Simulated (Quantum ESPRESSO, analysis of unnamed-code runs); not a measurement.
# BN (F-43m):V_B-H1 (−2), modes by finite differences (Quantum ESPRESSO)

Aim: the highest vibrational modes at V_B-H1 in BN (F-43m), charge −2, from forces under small displacements. Model: a cell of 64 host atoms with 1 B taken out and 1 H put in.

Calculated with Quantum ESPRESSO 7.5; Quantum ESPRESSO plane-wave DFT, PBE, GBRV 1.5 PBE potentials; relaxation and finite-displacement force constants of a defect supercell.

## (1) Starting point

The cell holds 64 atoms: 31 B, 32 N and 1 H. Its edges and angles: a = 7.249 Å, b = 7.249 Å, c = 7.249 Å, α = 90.0°, β = 90.0°, γ = 90.0°. It derives from BN. Nearest the centre at fractional (0.500, 0.500, 0.500): H64 at 0.52 Å, N31 at 1.55 Å, N53 at 1.56 Å, N46 at 1.58 Å, N8 at 1.58 Å, B19 at 2.55 Å, B42 at 2.55 Å, B28 at 2.55 Å. The cell carries charge −2.

The host's cell was relaxed beforehand at this level; the supercell's shortest repeat is 7.2 Å, and it is sampled at the zone centre.

## (2) Relaxation

Harmonic modes want a structure without forces; the start is slightly displaced and has no symmetry.

The input, pw.in:

```
&CONTROL
  calculation = 'relax'
  prefix = 'pwscf'
  outdir = './tmp'
  pseudo_dir = './pseudo'
  tprnfor = .true.
  disk_io = 'low'
  nstep = 90
  forc_conv_thr = 0.00047
  etot_conv_thr = 0.0001
/
&SYSTEM
  ibrav = 0
  nat = 64
  ntyp = 3
  ecutwfc = 45
  ecutrho = 360
  nbnd = 136
  occupations = 'smearing'
  smearing = 'fd'
  degauss = 0.00073499
  tot_charge = -2
  nosym = .true.
/
&ELECTRONS
  conv_thr = 6d-08
  electron_maxstep = 100
  mixing_beta = 0.5
/
&IONS
  ion_dynamics = 'bfgs'
/
ATOMIC_SPECIES
B     10.8100 b_pbe_v1.4.uspp.F.UPF
N     14.0070 n_pbe_v1.2.uspp.F.UPF
H      1.0080 h_pbe_v1.4.uspp.F.UPF
CELL_PARAMETERS angstrom
   7.2487577821    0.0000000000    0.0000000000
   0.0000000000    0.0000000000   -7.2487577821
   0.0000000000    7.2487577821    0.0000000000
ATOMIC_POSITIONS angstrom
B      0.0073757194    0.0152861915    0.0091715632
B      0.0155206868    1.8464506719   -1.8272903125
B      1.8343260649    1.8277299275    0.0009166010
B      1.7954021723    0.0004589492   -1.8085799256
N      0.9353842314    2.7372016637   -0.9004999362
N      0.9133687218    0.8982918430   -2.7311532460
N      2.7291501693    0.9042973777   -0.9114280796
N      2.6956213615    2.7082574374   -2.7381078931
B      0.0181919060    3.6123586498   -0.0041021460
B      0.0099329190    5.4548806966   -1.7888719514
B      1.7916819915    5.4520351901    0.0203068199
B      1.7961114197    3.6508865290   -1.8281265522
N      0.8994001865    6.3666971347   -0.8910506262
N      0.8914126497    4.5598374909   -2.7365837790
N      2.7276955097    4.5684823281   -0.9055425971
N      2.7142298469    6.3382365093   -2.6957794468
B     -0.0095590582    0.0122999835   -3.6229617075
B     -0.0020313466    1.8244439218   -5.4555915681
B      1.8276791578    1.8197086469   -3.6499847415
B      1.8232190652    0.0043302184   -5.4341738254
N      0.9173489397    2.7411787101   -4.5321260287
N      0.9115414661    0.9197432160   -6.3487085770
N      2.7421177492    0.9155954986   -4.5427801052
N      2.7389644504    2.7367502419   -6.3677417522
B     -0.0060296625    3.6450073578   -3.6208053739
B     -0.0082438172    5.4366739752   -5.4498438500
B      1.8320923454    5.4585786489   -3.6226661126
B      1.7993926682    3.6064511152   -5.4108394729
N      0.8950667767    6.3516442092   -4.5310893156
N      0.8937235135    4.5060428052   -6.3331363068
N      2.7197738058    4.5187786758   -4.5113970635
N      2.7241768418    6.3514727075   -6.3322415542
B      3.6315275766   -0.0026947321    0.0151780595
B      3.5912897126    1.8183075590   -1.8099044008
B      5.4258545617    1.7960341575    0.0318979073
B      5.4472661183   -0.0081059856   -1.8129240308
N      4.5215015083    2.7143462692   -0.8854556369
N      4.5248528367    0.9019615673   -2.7385586297
N      6.3449732125    0.9275779764   -0.8954407069
N      6.3504962668    2.7224716677   -2.7236088022
B      3.6269566879    3.6044735366    0.0070777991
B      3.6330272072    5.4221126966   -1.8188836602
B      5.4382792306    5.4582987427    0.0172180439
B      5.4458345868    3.6290681624   -1.8213710110
N      4.5172980937    6.3763987513   -0.8953534335
N      4.5465572761    4.5099698778   -2.7046285733
N      6.3410149664    4.5391206144   -0.9146798367
N      6.3405751866    6.3610838261   -2.7051706709
B      3.6468384220    0.0111892055   -3.6201610285
B      3.6184949329    1.8210661349   -5.4558210396
B      5.4375717645    1.8076229343   -3.6387227729
B      5.4359625731   -0.0144978808   -5.4572548850
N      4.5387569435    2.7216117141   -4.5131524518
N      4.5627472945    0.8870079824   -6.3116748208
N      6.3187771126    0.9007613567   -4.4956422574
N      6.3245532448    2.7485739999   -6.3352153858
B      3.6090979369    5.4642239074   -5.4243101006
B      5.4488181344    5.4299299374   -3.6370282514
B      5.4479874696    3.6006356354   -5.4287791189
N      4.5414201789    6.3542947564   -4.5408676891
N      4.5375598871    4.5384060942   -6.3738176317
N      6.3613720552    4.5196053321   -4.5084129840
N      6.3158454472    6.3333021650   -6.3424775803
H      3.3319993712    3.3192033523   -3.3205529323
K_POINTS gamma
```

The run is started by

```console
OMP_NUM_THREADS=1 mpirun -n 4 pw.x -in pw.in > pw.out
```

Output:

```text
[shortened: banners, details of potentials and solvers, and blank lines are left out]
     gamma-point specific algorithms are used
     bravais-lattice index     =            0
     lattice parameter (alat)  =      13.6982  a.u.
     unit-cell volume          =    2570.3210 (a.u.)^3
     number of atoms/cell      =           64
     number of atomic types    =            3
     number of electrons       =       256.00
     number of Kohn-Sham states=          136
     kinetic-energy cutoff     =      45.0000  Ry
     charge density cutoff     =     360.0000  Ry
     scf convergence threshold =      6.0E-08
     mixing beta               =       0.5000
     number of iterations used =            8  plain     mixing
     energy convergence thresh.=      1.0E-04
     force convergence thresh. =      4.7E-04
     Exchange-correlation=  SLA  PW   PBX  PBC
                           (   1   4   3   4   0   0   0)
     nstep                     =           90
     crystal axes: (cart. coord. in units of alat)
               a(1) = (   1.000000   0.000000   0.000000 )
               a(2) = (   0.000000   0.000000  -1.000000 )
               a(3) = (   0.000000   1.000000   0.000000 )
     PseudoPot. # 1 for B  read from file:
     b_pbe_v1.4.uspp.F.UPF
     Pseudo is Ultrasoft + core correction, Zval =  3.0
     PseudoPot. # 2 for N  read from file:
     n_pbe_v1.2.uspp.F.UPF
     Pseudo is Ultrasoft + core correction, Zval =  5.0
     PseudoPot. # 3 for H  read from file:
     h_pbe_v1.4.uspp.F.UPF
     Pseudo is Ultrasoft, Zval =  1.0
     atomic species   valence    mass     pseudopotential
     B                 3.00    10.81000     B ( 1.00)
     N                 5.00    14.00700     N ( 1.00)
     H                 1.00     1.00800     H ( 1.00)
     No symmetry found
     site n.     atom                  positions (alat units)
         1        B      tau(   1) = (   0.0010175   0.0021088   0.0012653  )
         2        B      tau(   2) = (   0.0021412   0.2547265  -0.2520832  )
         3        B      tau(   3) = (   0.2530539   0.2521439   0.0001264  )
         4        B      tau(   4) = (   0.2476841   0.0000633  -0.2495020  )
[...]
number of k points=     1  Fermi-Dirac smearing, width (Ry)=  0.0007
                       cart. coord. in units 2pi/alat
        k(    1) = (   0.0000000   0.0000000   0.0000000), wk =   2.0000000
     Dense  grid:   148350 G-vectors     FFT dimensions: (  90,  90,  90)
     Smooth grid:    52472 G-vectors     FFT dimensions: (  60,  60,  60)
     starting charge     253.9910, renormalised to     256.0000
     Self-consistent Calculation
     iteration #  1     ecut=    45.00 Ry     beta= 0.50
     total energy              =    -845.48081421 Ry
     estimated scf accuracy    <       7.00916683 Ry
     iteration #  2     ecut=    45.00 Ry     beta= 0.50
     total energy              =    -846.92888381 Ry
     estimated scf accuracy    <       0.72607194 Ry
     iteration #  3     ecut=    45.00 Ry     beta= 0.50
     total energy              =    -846.96971627 Ry
     estimated scf accuracy    <       0.17134143 Ry
[...]
[... 50 further cycles ...]
[...]
estimated scf accuracy    <       0.00000011 Ry
     iteration #  4     ecut=    45.00 Ry     beta= 0.50
     total energy              =    -847.15754084 Ry
     estimated scf accuracy    <       0.00000001 Ry
     iteration #  5     ecut=    45.00 Ry     beta= 0.50
     total energy              =    -847.15754084 Ry
     estimated scf accuracy    <          1.8E-09 Ry
     iteration #  6     ecut=    45.00 Ry     beta= 0.50
     End of self-consistent calculation
          k = 0.0000 0.0000 0.0000 (  6567 PWs)   bands (ev):
    -9.3567  -7.5294  -7.4672  -7.4659  -7.3609  -7.3600  -7.1600  -5.9430
    -5.8036  -5.8025  -5.7543  -5.7538  -5.7056  -5.7012  -5.6880  -5.6874
    -5.6128  -5.6125  -5.4308  -5.2121  -4.9024  -4.9019  -4.5006  -3.8540
    -3.8536  -3.7737  -3.4925  -3.4767  -3.4762  -3.3469  -2.9265  -2.9252
[...]
the Fermi energy is    14.5031 ev
!    total energy              =    -847.15754084 Ry
     estimated scf accuracy    <          1.2E-10 Ry
     smearing contrib. (-TS)   =       0.00000000 Ry
     internal energy E=F+TS    =    -847.15754084 Ry
     The total energy is F=E-TS. E is the sum of the following terms:
     one-electron contribution =     133.72258262 Ry
     hartree contribution      =     120.08305571 Ry
     xc contribution           =    -273.22788546 Ry
     ewald contribution        =    -827.73529371 Ry
     convergence has been achieved in   6 iterations
     Forces acting on atoms (cartesian axes, Ry/au):
     atom    1 type  1   force =     0.00026700    0.00020705   -0.00005784
     atom    2 type  1   force =    -0.00025145   -0.00019370   -0.00011460
     atom    3 type  1   force =    -0.00006976    0.00020639    0.00032827
     atom    4 type  1   force =     0.00016194   -0.00028561   -0.00011992
[...]
Total force =     0.002702     Total SCF correction =     0.000015
     Energy error            =      2.1E-05 Ry
     Gradient error          =      5.9E-04 Ry/Bohr
     number of scf cycles    =   9
     number of bfgs steps    =   8
     energy             old  =    -847.1575194536 Ry
     energy             new  =    -847.1575408375 Ry
     CASE: energy            _new < energy            _old
     new trust radius        =       0.0027867354 bohr
     new conv_thr            =       0.0000000006 Ry
ATOMIC_POSITIONS (angstrom)
B                0.0029839974        0.0066761953        0.0002194947
B               -0.0033199740        1.8259402558       -1.8186781493
B                1.8222106984        1.8255642256        0.0065568251
B                1.8220079845        0.0003642825       -1.8186938756
[...]
Self-consistent Calculation
     iteration #  1     ecut=    45.00 Ry     beta= 0.50
     total energy              =    -847.15754891 Ry
     estimated scf accuracy    <       0.00000266 Ry
     iteration #  2     ecut=    45.00 Ry     beta= 0.50
     total energy              =    -847.15754924 Ry
     estimated scf accuracy    <       0.00000034 Ry
     iteration #  3     ecut=    45.00 Ry     beta= 0.50
     total energy              =    -847.15754929 Ry
     estimated scf accuracy    <       0.00000006 Ry
     iteration #  4     ecut=    45.00 Ry     beta= 0.50
     total energy              =    -847.15754930 Ry
     estimated scf accuracy    <          5.9E-09 Ry
     iteration #  5     ecut=    45.00 Ry     beta= 0.50
     total energy              =    -847.15754930 Ry
     estimated scf accuracy    <          7.7E-10 Ry
     iteration #  6     ecut=    45.00 Ry     beta= 0.50
     End of self-consistent calculation
          k = 0.0000 0.0000 0.0000 (  6567 PWs)   bands (ev):
    -9.3565  -7.5293  -7.4662  -7.4655  -7.3606  -7.3602  -7.1610  -5.9433
    -5.8030  -5.8024  -5.7535  -5.7534  -5.7057  -5.7003  -5.6879  -5.6878
    -5.6130  -5.6129  -5.4310  -5.2125  -4.9025  -4.9022  -4.5011  -3.8539
    -3.8533  -3.7736  -3.4916  -3.4767  -3.4764  -3.3474  -2.9267  -2.9258
[...]
the Fermi energy is    14.5032 ev
!    total energy              =    -847.15754930 Ry
     estimated scf accuracy    <          4.5E-11 Ry
     smearing contrib. (-TS)   =       0.00000000 Ry
     internal energy E=F+TS    =    -847.15754930 Ry
     The total energy is F=E-TS. E is the sum of the following terms:
     one-electron contribution =     133.73630276 Ry
     hartree contribution      =     120.07645634 Ry
     xc contribution           =    -273.22786189 Ry
     ewald contribution        =    -827.74244652 Ry
     convergence has been achieved in   6 iterations
     Forces acting on atoms (cartesian axes, Ry/au):
     atom    1 type  1   force =     0.00022871    0.00013972   -0.00009448
     atom    2 type  1   force =    -0.00024440   -0.00007427   -0.00014599
     atom    3 type  1   force =    -0.00002498    0.00023262    0.00029198
     atom    4 type  1   force =     0.00013596   -0.00025861   -0.00011573
[...]
Total force =     0.001705     Total SCF correction =     0.000008
     Energy error            =      8.5E-06 Ry
     Gradient error          =      3.9E-04 Ry/Bohr
     bfgs converged in  10 scf cycles and   9 bfgs steps
     (criteria: energy <  1.0E-04 Ry, force <  4.7E-04 Ry/Bohr)
     End of BFGS Geometry Optimization
     Final energy             =    -847.1575493024 Ry
Begin final coordinates
ATOMIC_POSITIONS (angstrom)
B                0.0029839974        0.0066761953        0.0002194947
B               -0.0033199740        1.8259402558       -1.8186781493
B                1.8222106984        1.8255642256        0.0065568251
B                1.8220079845        0.0003642825       -1.8186938756
[...]
End final coordinates
   JOB DONE.
```

Wall time 31 s (4 MPI ranks of AMD EPYC 9R45 (Zen 5), shared host); peak memory 0.63 GiB.

Relaxation path:

| step | energy less that of the first step (eV) |
| --- | --- |
| 0 | 0.0000 |
| 1 | -1.8793 |
| 2 | -2.1780 |
| 3 | -2.2423 |
| 4 | -2.2634 |
| 5 | -2.2700 |
| 6 | -2.2719 |
| 7 | -2.2726 |
| 8 | -2.2729 |
| 9 | -2.2730 |

The atoms that moved most (Å):

```csv
atom,dx,dy,dz,length
N31,-0.083,0.090,-0.091,0.153
N53,0.067,-0.081,-0.089,0.138
N46,0.059,0.099,0.071,0.136
N8,-0.025,-0.035,0.071,0.083
H64,-0.048,-0.037,0.041,0.073
B28,0.036,0.061,-0.004,0.071
B58,-0.040,-0.017,0.048,0.065
B50,0.045,0.019,0.040,0.063
```

From the first step to the last the energy fell by 2.273 eV, and the largest move was 0.15 Å (N31).

## (3) Displaced atoms

Forces at +u and −u give one row of force constants by a central difference; the threshold is tighter, since small differences of forces are read.

5 atoms, the light atom and those nearest to it (N8, N31, N46, N53 and H64) are moved by ±0.015 Å along x, y and z, one at a time: 30 runs. The first:

The input, pw.in:

```
&CONTROL
  calculation = 'scf'
  prefix = 'pwscf'
  outdir = './tmp'
  pseudo_dir = './pseudo'
  tprnfor = .true.
  disk_io = 'low'
/
&SYSTEM
  ibrav = 0
  nat = 64
  ntyp = 3
  ecutwfc = 45
  ecutrho = 360
  nbnd = 136
  occupations = 'smearing'
  smearing = 'fd'
  degauss = 0.00073499
  tot_charge = -2
  nosym = .true.
/
&ELECTRONS
  conv_thr = 1d-09
  electron_maxstep = 100
  mixing_beta = 0.5
  startingpot = 'file'
  startingwfc = 'file'
/
ATOMIC_SPECIES
B     10.8100 b_pbe_v1.4.uspp.F.UPF
N     14.0070 n_pbe_v1.2.uspp.F.UPF
H      1.0080 h_pbe_v1.4.uspp.F.UPF
CELL_PARAMETERS angstrom
   7.2487577821    0.0000000000    0.0000000000
   0.0000000000    0.0000000000   -7.2487577821
   0.0000000000    7.2487577821    0.0000000000
ATOMIC_POSITIONS angstrom
B      0.0029839974    0.0066761953    0.0002194947
B     -0.0033199740    1.8259402559   -1.8186781493
[... 5 atom lines left out ...]
N      2.6857160846    2.6733691232   -2.6672598179
[... 22 atom lines left out ...]
N      2.6365145623    4.6090380444   -4.6020588229
[... 14 atom lines left out ...]
N      4.6055132062    4.6091425355   -2.6332603243
[... 6 atom lines left out ...]
N      4.6052828268    2.6401237959   -4.6019747846
[... 5 atom lines left out ...]
B      5.4090736881    3.5957784403   -5.4055002045
[... 4 atom lines left out ...]
H      3.2837426625    3.2824136706   -3.2798534155
K_POINTS gamma
```

Output:

```text
[shortened: banners, details of potentials and solvers, and blank lines are left out]
[banner, memory and clock lines left out]
     gamma-point specific algorithms are used
     bravais-lattice index     =            0
     lattice parameter (alat)  =      13.6982  a.u.
     unit-cell volume          =    2570.3210 (a.u.)^3
     number of atoms/cell      =           64
     number of atomic types    =            3
     number of electrons       =       256.00
     number of Kohn-Sham states=          136
     kinetic-energy cutoff     =      45.0000  Ry
     charge density cutoff     =     360.0000  Ry
     scf convergence threshold =      1.0E-09
     mixing beta               =       0.5000
     number of iterations used =            8  plain     mixing
     Exchange-correlation=  SLA  PW   PBX  PBC
                           (   1   4   3   4   0   0   0)
     crystal axes: (cart. coord. in units of alat)
               a(1) = (   1.000000   0.000000   0.000000 )
[...]
The initial density is read from file :
     ./tmp/pwscf.save/charge-density
     Self-consistent Calculation
     iteration #  1     ecut=    45.00 Ry     beta= 0.50
     total energy              =    -847.15405634 Ry
     estimated scf accuracy    <       0.01502090 Ry
     iteration #  2     ecut=    45.00 Ry     beta= 0.50
[...]
total energy              =    -847.15718588 Ry
     estimated scf accuracy    <          1.2E-09 Ry
     iteration #  9     ecut=    45.00 Ry     beta= 0.50
[...]
k = 0.0000 0.0000 0.0000 (  6567 PWs)   bands (ev):
    -9.3565  -7.5273  -7.4668  -7.4658  -7.3612  -7.3595  -7.1627  -5.9423
[...]
the Fermi energy is    14.5030 ev
!    total energy              =    -847.15718588 Ry
     estimated scf accuracy    <          2.5E-10 Ry
[...]
convergence has been achieved in   9 iterations
     Forces acting on atoms (cartesian axes, Ry/au):
     atom    1 type  1   force =     0.00015121    0.00014990   -0.00010431
[...]
Total force =     0.029093     Total SCF correction =     0.000027
```

Elapsed: 4.9 s, on 4 MPI ranks; peak memory 0.51 GiB.

Force on H64 when it is itself moved (eV/Å):

```
move       Fx       Fy       Fz
  −x   0.1904   0.1381  -0.1232
  +x  -0.1967  -0.1070   0.1221
  −y   0.1215   0.2056  -0.1229
  +y  -0.1236  -0.1791   0.1221
  −z  -0.1236  -0.1070   0.1951
  +z   0.1217   0.1380  -0.1917
```

The 30 runs took 2.3 min together.

## (4) The modes

The force constants among the moved atoms are symmetrised, corrected on the diagonal by the sum over all atoms, weighted by the masses and diagonalised.

Frequencies (cm⁻¹): 638, 638, 684, 737, 780, 781, 904, 905, 905, 932, 936, 936, 1188, 1191, 2898.

The highest, neighbours within 1.3 cm⁻¹ together:

```csv
mode (cm⁻¹),modes,mostly on,share
2898,1,H64,0.93
1191,1,H64,0.82
1188,1,H64,0.81
936,2,3 N atoms,1.00
932,1,3 N atoms,0.99
905,3,3 N atoms,0.99
781,2,N8,0.84
737,1,4 N atoms,0.95
```

With one mass changed (modes that lie mostly on that atom and can be followed):

| atom | new mass (u) | mode (cm⁻¹) | with the new mass (cm⁻¹) | old over new |
| --- | --- | --- | --- | --- |
| H64 | 2.014 | 2898 | 2121 | 1.367 |
| H64 | 2.014 | 1191 | 967 | 1.231 |
| H64 | 2.014 | 1188 | 967 | 1.229 |

## (5) What came out

```
atoms displaced      : 5
highest modes        : 2898, 1191, 1188, 936 (2 modes) cm⁻¹
highest mode lies on : H64, share 0.93
```

**Reading.** The highest mode lies at 2898 cm⁻¹, with a share of 0.93 on H64. In the relaxed cell the nearest neighbours of H64 are N8 at 1.06 Å, N53 at 1.98 Å and N46 at 1.98 Å. A mass of 2.01 u on H64 moves the 2898 cm⁻¹ mode to 2121 cm⁻¹, a ratio of 1.367 against 1.414 for the atom alone on a fixed wall. The host's spectrum isn't part of this session; modes inside it are discrete here only because the other atoms are held. The runs told in this session's steps took 2.9 min of wall time together, on 4 MPI ranks. Limits: harmonic modes at zero temperature, one cell at the zone centre, and PBE's own bond lengths, which move frequencies by a few per cent; hydrogen in a bridge or a short hydrogen bond is strongly anharmonic, and modes on the outer displaced atoms depend on the cut.

[Logs are printed without paths, hosts, clocks, repeated set-up lines and the standing remarks that a program may print on its own settings, such as how far it seeks lower states.]

[Hosts, paths, dates, database ids (printed as entryN), source tags and the programs' standing remarks are cut or masked in the printed files.]
